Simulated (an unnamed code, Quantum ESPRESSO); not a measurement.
# Are band offsets transitive? AlP, BeTe and GaP

Method. Quantum ESPRESSO 7.5, LDA with GBRV files. Each pair is a 5 + 5 layer (110) superlattice with atoms on ideal cubic sites at the pair's mean lattice constant; bulk valence tops are placed on the mean potential of each half. An offset X/Y is the valence top of Y less that of X.

| interface | a (Å) | valence offset (eV) |
| --- | --- | --- |
| AlP/BeTe | 5.473 | −0.094 |
| BeTe/GaP | 5.473 | +0.534 |

**Question.** What is the offset AlP/GaP, computed at a = 5.4 Å?

By hand: If offsets were properties of the bulk crystals alone, they would add: −0.094 + (+0.534) = +0.440 eV.

**The withheld run.** +0.527 eV; the sum misses by −0.087 eV. The rule holds roughly. The three lattice constants differ by up to 1.4 %, so strain shifts of the valence tops enter the miss along with interface dipoles.

Caveats: No interface relaxation, no spin-orbit coupling, thickness untested.

Measured cost of this study's runs, whether or not they are used above (LDA), on shared hosts:

| program | run | formula | atoms | k-mesh | cutoff | hardware | runs | wall time |
| --- | --- | --- | --- | --- | --- | --- | --- | --- |
| Quantum ESPRESSO's pw.x | SCF | various | 4 to 20 | 6×8×1 to 6×8×8 | 40 Ry | 4 MPI ranks of Arm Neoverse V1 | 9 | 6.7 s to 12 min each |
| Quantum ESPRESSO's pw.x | bands at fixed density | AlP; BeTe; GaP | 4 | – | 40 Ry | 4 MPI ranks of Arm Neoverse V1 | 6 | 9.4 to 29 s each |
| Quantum ESPRESSO's average.x | – | various | 4 to 20 | – | – | 1 thread of Arm Neoverse V1 | 9 | 0.46 to 0.56 s each |

Each time is that of one step. Some steps read the files of earlier runs, which need not all be listed here.
